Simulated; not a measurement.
# Transmission past a defect: Ta wire along [110], 5 atoms a period, vacancy of one Ta

Wanted: the relaxed defect and the transmission past it, beside the channels of the perfect wire.

Calculated with an electronic-structure code; DFT PBE, plane waves, PAW; relaxation of a wire's period, in the first sound run; inputs show where later runs differ.

Report form: the programs' logs are mostly left out.

## Step 1: Starting point

The cell holds 5 atoms: 5 Ta. Its edges and angles: a = 10.120 Å, b = 9.148 Å, c = 4.695 Å, α = 90.0°, β = 90.0°, γ = 90.0°. Vacuum lies along a and b. The structure's axis is c.

As a file:

```cif
data_structure
_symmetry_space_group_name_H-M 'P 1'
_symmetry_Int_Tables_number 1
_cell_length_a 10.1200
_cell_length_b 9.1480
_cell_length_c 4.6952
_cell_angle_alpha 90.000
_cell_angle_beta 90.000
_cell_angle_gamma 90.000
_cell_volume 434.67
loop_
_atom_site_label
_atom_site_type_symbol
_atom_site_fract_x
_atom_site_fract_y
_atom_site_fract_z
_atom_site_occupancy
Ta1 Ta 0.50000 0.37167 0.00000 1
Ta2 Ta 0.33597 0.37167 0.50000 1
Ta3 Ta 0.50000 0.62829 0.50000 1
Ta4 Ta 0.66403 0.37167 0.50000 1
Ta5 Ta 0.66403 0.62829 0.00000 1
```

## Step 2: Relaxing the period

Band widths follow the bond lengths, so the wire is relaxed first. The atoms and the third cell vector are free; the box across stays fixed as vacuum. A Fermi-Dirac smearing is set since the result may be a metal. The pressure printed is a third of the stress's trace over the whole box, vacuum included; only the stress along the axis is relaxed.

The input, input.yaml:

```yaml
crystal:
  lattice:
    - [10.12, 0.0, 0.0]
    - [0.0, 9.148, 0.0]
    - [0.0, 0.0, 4.6951890271]
  atoms:
    - { symbol: Ta, position: [0.5, 0.371665938, 0.0] }
    - { symbol: Ta, position: [0.335968379, 0.371665938, 0.5] }
    - { symbol: Ta, position: [0.5, 0.628289737, 0.5] }
    - { symbol: Ta, position: [0.664031621, 0.371665938, 0.5] }
    - { symbol: Ta, position: [0.664031621, 0.628289737, 0.0] }
kpoints:
  mp_grid: { grid: [1, 1, 18] }
scf:
  occupations: { method: fermi_dirac, width: 0.05 }
hamiltonian:
  xc: pbe
relax:
  cell: { fix: [a, b, alpha, beta, gamma] }
  max_steps: 60
```

Command:

```bash
$ dft run input.yaml --threads 4 --pin off --max-ram 16384MiB --backend cpu --events-out ev --progress --plain --runs-dir out
```

Wall time 1.8 min (4 threads of Arm Neoverse V1, shared host); peak memory 0.72 GiB.

The steps of the relaxation (22 of 26):

```csv
step,energy less that of the first step (eV),largest force component (eV/Å),pressure (GPa),volume (Å³)
1,0.0000,3.7037,-5.85,434.67
2,-2.3476,2.2929,-2.17,426.44
3,-2.9872,0.7360,0.30,422.54
5,-3.0435,0.3934,-0.17,414.07
6,-3.0465,0.4324,-0.06,405.21
7,-3.0698,0.0954,0.10,407.31
8,-3.0693,0.1159,0.11,410.41
9,-3.0716,0.0659,0.06,407.90
11,-3.0835,0.2548,-0.24,409.53
12,-3.0903,0.4644,-0.52,408.19
13,-3.1110,0.1953,-0.15,405.26
14,-3.1240,0.4243,0.09,405.00
15,-3.1225,0.8062,-0.92,405.30
16,-3.1463,0.2413,0.04,405.30
18,-3.1756,0.2398,-0.28,406.98
19,-3.1855,0.2081,-0.16,410.52
20,-3.1967,0.0966,-0.06,407.57
21,-3.1978,0.0330,-0.11,407.95
22,-3.1979,0.0147,-0.10,407.73
24,-3.1979,0.0311,-0.10,407.45
25,-3.1979,0.0076,-0.11,407.64
26*,-3.1967,0.0077,-0.11,407.64
```

Relaxation steps marked * repeat the geometry before them on a plane-wave basis chosen anew for their cell, so energy and pressure can jump there. Other such steps can lie between the rows shown. Relaxation steps 4, 8, 15, 23, 24 were tried and not accepted.

Forces are held to the 2 operations that the run works with; a distortion that breaks them can't arise in this run.

```csv
cell as run,before,after,change
c (Å),4.695,4.403,-6.2 %
```

The atoms that moved most (Å, along periodic axes as changes of fractional coordinates times the final cell, across vacuum about the mean position):

```csv
atom,dx,dy,dz,length
Ta5,0.411,-1.484,0.000,1.540
Ta2,0.109,1.311,0.000,1.315
Ta4,-0.953,-0.371,0.000,1.023
Ta3,0.905,-0.133,0.000,0.915
Ta1,-0.471,0.677,0.000,0.825
```

The relaxed structure:

```xyz
5
Lattice="10.1200 0.0000 0.0000 0.0000 9.1480 0.0000 0.0000 0.0000 4.4032" Properties=species:S:1:pos:R:3
Ta    4.5886    4.0773    0.0000
Ta    3.5092    4.7107    2.2016
Ta    5.9650    5.6145    2.2016
Ta    5.7665    3.0288    2.2016
Ta    7.1307    4.2638    0.0000
```

This step gave:

| Quantity | Value |
| --- | --- |
| energy at zero smearing | -49648.8573 eV |
| cell length along the wire | 4.403 Å |

The cell's length comes to 4.403 Å with spin left out.

## Step 3: Bands of the perfect wire

This step: DFT PBE, plane waves, PAW; channels and complex bands of a perfect wire.

At the relaxed period the Bloch states of the perfect wire are found at each energy: those that move forward count the open channels, and those that decay describe how a disturbance dies away inside the wire itself. An energy step of 0.035 eV is under the 0.039 eV that the program asks for its thermal average at 300 K.

The input, input.yaml:

```yaml
crystal:
  lattice:
    - [10.12, 0.0, 0.0]
    - [0.0, 9.148, 0.0]
    - [0.0, 0.0, 4.4031702753]
  atoms:
    - { symbol: Ta, position: [0.453421292, 0.445708503, 0.0] }
    - { symbol: Ta, position: [0.346757347, 0.514946609, 0.5] }
    - { symbol: Ta, position: [0.58942621, 0.613744177, 0.5] }
    - { symbol: Ta, position: [0.569812994, 0.331086164, 0.5] }
    - { symbol: Ta, position: [0.704613779, 0.466091834, 0.0] }
kpoints:
  mp_grid: { grid: [1, 1, 19] }
scf:
  occupations: { method: fermi_dirac, width: 0.05 }
hamiltonian:
  xc: pbe
output:
  transmission:
    e_range: [-1.26, 1.26]
    de: 0.035
    kmesh: [1, 1]
    reduced_basis: true
    leads: [[0, 0]]
basis:
  ecutwfc: "350 eV"
```

It took 4.2 min on 4 threads; peak memory 1.3 GiB; 14 min of CPU time.

This step gave:

```yaml
energy_at_zero_smearing: -49648.8389 eV
channels_at_the_energy_nearest_the_fermi_level_one_spin: 2
conductance_of_the_lead_as_this_run_defines_it: 1.905 G₀
band_gap: 0 eV
```

Table of open channels of the lead, one spin by energy, zero at the Fermi level:

energy (eV), open channels of the lead, one spin and a bar from the least value:
```
   -1.190       2.00 ##########
   -1.085       2.00 ##########
   -1.015       3.00 ####################
   -0.910       3.00 ####################
   -0.805       1.00 
   -0.700       2.00 ##########
   -0.595       2.00 ##########
   -0.490       1.00 
   -0.385       3.00 ####################
   -0.315       1.00 
   -0.210       4.00 ##############################
   -0.105       1.00 
    0.000       2.00 ##########
    0.105       2.00 ##########
    0.210       2.00 ##########
    0.315       2.00 ##########
    0.385       2.00 ##########
    0.490       3.00 ####################
    0.595       4.00 ##############################
    0.700       2.00 ##########
    0.805       2.00 ##########
    0.910       3.00 ####################
    1.015       3.00 ####################
    1.085       1.00 
    1.190       1.00
```

The slowest values at each energy, most degenerate partners merged, listed up to 1.5 1/Å. Table of Im kz of the slowest decaying states by energy, zero at the Fermi level:

```csv
energy (eV),decay 1 (Å⁻¹),decay 2 (Å⁻¹),decay 3 (Å⁻¹),decay 4 (Å⁻¹)
-1.190,0.138,0.175,0.209,0.264
-1.085,0.136,0.186,0.198,0.256
-1.015,0.0287,0.183,0.220,0.274
-0.910,0.00613,0.171,0.233,0.304
-0.805,0.0566,0.0780,0.185,0.227
-0.700,0.0601,0.0981,0.204,0.205
-0.595,0.0797,0.104,0.180,0.211
-0.490,0.0388,0.0552,0.103,0.157
-0.385,0.0795,0.132,0.200,0.313
-0.315,0.0162,0.0340,0.114,0.191
-0.210,0.0875,0.185,0.313,0.452
-0.105,0.0676,0.0787,0.0816,0.187
0.000,0.0780,0.143,0.187,0.306
0.105,0.0919,0.173,0.183,0.296
0.210,0.0753,0.175,0.189,0.280
0.315,0.0464,0.127,0.195,0.195
0.385,0.0933,0.105,0.192,0.202
0.490,0.139,0.155,0.164,0.191
0.595,0.110,0.176,0.234,0.269
0.700,0.100,0.180,0.206,0.230
0.805,0.136,0.196,0.217,0.224
0.910,0.148,0.215,0.243,0.245
1.015,0.150,0.205,0.256,0.261
1.085,0.0272,0.149,0.200,0.263
1.190,0.0724,0.141,0.177,0.287
```

By hand: the program gives 1.5946 × 10^14 S/m² over the cell's cross-section of 92.58 Å² = 9.258 × 10^-19 m², so one cell conducts 1.476 × 10^-4 S. Divided by G0 = 2e²/h = 7.748 × 10^-5 S this is 1.91 G0, a resistance of 6.77 kΩ.

At the computed energy nearest the Fermi level there are 2 channels a spin, and the thermal average gives 1.91 G₀.

## Step 4: Relaxation of the scattering region

This step: DFT PBE, plane waves, PAW; relaxation of a junction in a wire, ends held.

System of this step: Ta wire along [110], 5 atoms a period, vacancy of one Ta. The cell holds 34 atoms: 34 Ta. Its edges and angles: a = 10.120 Å, b = 9.148 Å, c = 30.822 Å, α = 90.0°, β = 90.0°, γ = 90.0°. Regions: held atoms, 20 atoms (20 Ta); free atoms, 14 atoms (14 Ta). Vacuum lies along a and b. The structure's axis is c.

14 atoms at the defect are free to relax, while 20 stay where the perfect wire has them, so that the ends still repeat as a lead. The cutoff is set under the files' recommended one to save time.

The input, input.yaml:

```yaml
crystal:
  lattice:
    - [10.12, 0.0, 0.0]
    - [0.0, 9.148, 0.0]
    - [0.0, 0.0, 30.8221919271]
  atoms:
    - { symbol: Ta, position: [0.453421292, 0.445708503, 0.0] }
    - { symbol: Ta, position: [0.346757347, 0.514946609, 0.071428571] }
    - { symbol: Ta, position: [0.58942621, 0.613744177, 0.071428571] }
    - { symbol: Ta, position: [0.569812994, 0.331086164, 0.071428571] }
    - { symbol: Ta, position: [0.704613779, 0.466091834, 0.0] }
    - { symbol: Ta, position: [0.453421292, 0.445708503, 0.142857143] }
    - { symbol: Ta, position: [0.346757347, 0.514946609, 0.214285714] }
    - { symbol: Ta, position: [0.58942621, 0.613744177, 0.214285714] }
[... 22 atom lines left out ...]
    - { symbol: Ta, position: [0.346757347, 0.514946609, 0.928571429] }
    - { symbol: Ta, position: [0.58942621, 0.613744177, 0.928571429] }
    - { symbol: Ta, position: [0.569812994, 0.331086164, 0.928571429] }
    - { symbol: Ta, position: [0.704613779, 0.466091834, 0.857142857] }
magnetization:
  spin_polarized: true
kpoints:
  mp_grid: { grid: [1, 1, 1] }
scf:
  occupations: { method: fermi_dirac, width: 0.1 }
hamiltonian:
  xc: pbe
relax:
  constraints:
    - { sites: [0, 1, 2, 3, 4, 5, 6, 7, 8, 9, 24, 25, 26, 27, 28, 29, 30, 31, 32, 33] }
  f_tol: 0.06
  max_steps: 35
basis:
  ecutwfc: "350 eV"
```

Elapsed: 9.4 min, on 4 threads; peak memory 3.2 GiB; 37 min of CPU time.

Relaxation path:

```csv
step,energy less that of the first step (eV),largest force component (eV/Å)
1,0.0000,1.4479
2,-0.9026,1.3190
3,-1.5492,1.2034
4,-2.1303,1.0482
5,-2.6519,0.8117
6,-3.2818,1.4540
7,-3.9325,1.1081
8,-4.1554,1.4400
9,-4.3132,0.6275
10,-4.4571,0.4489
11,-4.5335,0.5271
12,-4.5954,0.2723
13,-4.6663,0.1975
14,-4.7497,0.3966
15,-4.8178,0.5599
16,-4.9773,0.4956
17,-5.0541,0.6224
18,-5.0379,0.6316
19,-5.1052,0.1487
20,-5.1128,0.1357
21,-5.1200,0.0564
```

Relaxation step 18 was tried and not accepted.

The atoms that moved most (Å):

```csv
atom,dx,dy,dz,length
Ta16,0.891,-0.870,-1.588,2.018
Ta12,1.174,1.013,1.048,1.872
Ta13,0.431,0.477,-0.957,1.153
Ta19,-0.180,1.015,0.159,1.043
Ta18,0.795,0.091,-0.549,0.971
Ta14,0.280,0.595,0.468,0.807
Ta20,0.281,-0.448,-0.529,0.747
Ta21,0.135,-0.629,-0.359,0.736
```

This step gave:

* energy at zero smearing: -337613.3469 eV

The largest force component on a free atom ends at 0.056 eV/Å, under the limit of 0.06.  10 atoms of the wire itself, hydrogen apart, moved by over 0.45 Å, up to 2.02 Å.

## Step 5: Transmission

This step: DFT PBE, plane waves, PAW; transmission of a junction in a wire.

The cell is now read as a scatterer between two semi-infinite leads, named by two sites one period apart. The scattering states in its self-consistent potential are matched to the leads' states at each energy. One point across is taken, as for a wire in vacuum.

The input, input.yaml:

```yaml
crystal:
  lattice:
    - [10.12, 0.0, 0.0]
    - [0.0, 9.148, 0.0]
    - [0.0, 0.0, 30.8221919271]
  atoms:
    - { symbol: Ta, position: [0.453421292, 0.445708503, 0.0] }
    - { symbol: Ta, position: [0.346757347, 0.514946609, 0.071428571] }
    - { symbol: Ta, position: [0.58942621, 0.613744177, 0.071428571] }
    - { symbol: Ta, position: [0.569812994, 0.331086164, 0.071428571] }
    - { symbol: Ta, position: [0.704613779, 0.466091834, 0.0] }
    - { symbol: Ta, position: [0.453421292, 0.445708503, 0.142857143] }
    - { symbol: Ta, position: [0.346757347, 0.514946609, 0.214285714] }
    - { symbol: Ta, position: [0.58942621, 0.613744177, 0.214285714] }
[... 22 atom lines left out ...]
    - { symbol: Ta, position: [0.346757347, 0.514946609, 0.928571429] }
    - { symbol: Ta, position: [0.58942621, 0.613744177, 0.928571429] }
    - { symbol: Ta, position: [0.569812994, 0.331086164, 0.928571429] }
    - { symbol: Ta, position: [0.704613779, 0.466091834, 0.857142857] }
kpoints:
  mp_grid: { grid: [1, 1, 3] }
scf:
  occupations: { method: fermi_dirac, width: 0.05 }
hamiltonian:
  xc: pbe
output:
  transmission:
    e_range: [-1.26, 1.26]
    de: 0.035
    kmesh: [1, 1]
    reduced_basis: true
    leads: [[29, 0]]
  dos: { projected: true, e_range: [-4, 3] }
  write_potential: true
  write_density: true
  volumetric_format: npy
  elf: true
basis:
  ecutwfc: "350 eV"
```

Elapsed: 12 min, on 4 threads; peak memory 7.4 GiB.

This step gave:

```
energy at zero smearing                                      : -337613.3782 eV
transmission at the energy nearest the Fermi level, one spin : 1.091
step of the lead's Hamiltonian                               : 53.5 meV
conductance of the junction                                  : 1.020 G₀
```

Transmission, one spin against energy, zero at the Fermi level:

```csv
energy (eV),"transmission, one spin"
-1.26,0.0890
-1.19,0.498
-1.08,0.496
-1.01,0.516
-0.91,0.663
-0.84,0.150
-0.73,0.523
-0.67,0.277
-0.56,0.764
-0.49,0.922
-0.39,0.464
-0.32,0.702
-0.21,1.10
-0.17,1.11
-0.14,0.367
-0.04,0.833
0.00,1.09
0.04,1.24
0.07,1.48
0.14,0.515
0.21,0.0524
0.32,0.190
0.39,0.262
0.49,1.04
0.53,1.33
0.56,0.494
0.67,0.283
0.73,0.428
0.77,0.937
0.84,0.128
0.91,0.295
1.01,0.633
1.08,0.946
1.19,0.00345
1.26,0.887
```

The open channels of the lead, one spin by energy, zero at the Fermi level:

energy (eV), open channels of the lead, one spin and a bar from the least value:
```
    -1.26       2.00 ##########
    -1.19       2.00 ##########
    -1.08       2.00 ##########
    -1.01       3.00 ####################
    -0.91       2.00 ##########
    -0.84       1.00 
    -0.73       2.00 ##########
    -0.67       2.00 ##########
    -0.56       1.00 
    -0.49       1.00 
    -0.39       3.00 ####################
    -0.32       2.00 ##########
    -0.21       4.00 ##############################
    -0.14       1.00 
    -0.04       2.00 ##########
     0.00       2.00 ##########
     0.04       2.00 ##########
     0.14       2.00 ##########
     0.21       2.00 ##########
     0.32       2.00 ##########
     0.39       2.00 ##########
     0.49       3.00 ####################
     0.56       3.00 ####################
     0.67       2.00 ##########
     0.73       2.00 ##########
     0.84       2.00 ##########
     0.91       3.00 ####################
     1.01       3.00 ####################
     1.08       1.00 
     1.19       1.00 
     1.26       1.00
```

Projected DOS an atom over height of the atomic layer and energy from the Fermi level.  broadened by a Gaussian of 0.15 eV, since few k-points sample the long cell.

Ten even steps from '0' (0.17 states/eV) to '9' (2.32 states/eV), each cell a mean:
```
464768669867554647
354658567845743434
244548764444644534
575637553354445758
564548453344445546
434457443323435343
747454333332458584
756564343453556465
443443445576665444
554544669788776555
666647676666666657
465557565655665756
575676665545675757
564766554444364546
332434445445443323
222222344565543323
444233334455433454
656554333324335565
435445564444323343
334335554433212243
111111111100000111
000000000000000000
```
Columns: height of the atomic layer (Å) from 0 to 28.6 (not evenly spaced); rows upwards: energy from the Fermi level (eV) from -3.98 to 1.47.

ELF in the ca plane at fractional y = 0.466, with atoms of Ta within 0.2 Å of it. It is the smooth field of the valence electrons, not physical close to the nuclei.

Ten even steps from '0' (0.00) to '9' (0.74), each cell a mean:
```
11111110000000000011110000000001110000000001
22222221100000011122321111111112221111111112
44332222111111111223322122222222222122221122
55432122111223322122321123332122221223332112
66532354212344442125641134542125641134542125
55534899623565652269983146652269984146652269
45546968834776763385386257763385386257763386
44545888625777774387585367774377585367774377
33553476347666676347853566776447853566676447
44576455566555556644445665566654445765556654
65664455346555555545544655556544544655556544
56643587336666665258863466665358863466665348
46754788535444454386585465565387585465565387
46763566454467534487685444444487685444444488
35763222455876854358863468874458864468874347
35764223655964974533334478885443334479885443
24543234643699844543455369984454454359984354
23332234532244323554564225642355554235642355
11111123321111112333444222322344443222322344
00000011111111112222233222222222222222222222
00000000001111111111111222221111111122221111
00000000000000000000000011110000000001110000
00000000000000000000000000000000000000000000
00000000000000000000000000000000000000000000
```
Columns run along c (16.0 Å, from fractional 0.48 to 1.00 of the cell), rows up along a (10.1 Å). Atoms in or near the plane, at fractional coordinates: Ta at (0.63, 0.36), Ta at (0.71, 0.45), Ta at (0.71, 0.70), Ta at (0.86, 0.45), Ta at (0.86, 0.70).

(Part 1 of 2 ends here.)

[Logs are printed without paths, hosts, clocks, repeated set-up lines and the standing remarks that a program may print on its own settings, such as how far it seeks lower states.]

[Hosts, paths, dates, database ids (printed as entryN), source tags and the programs' standing remarks are cut or masked in the printed files.]
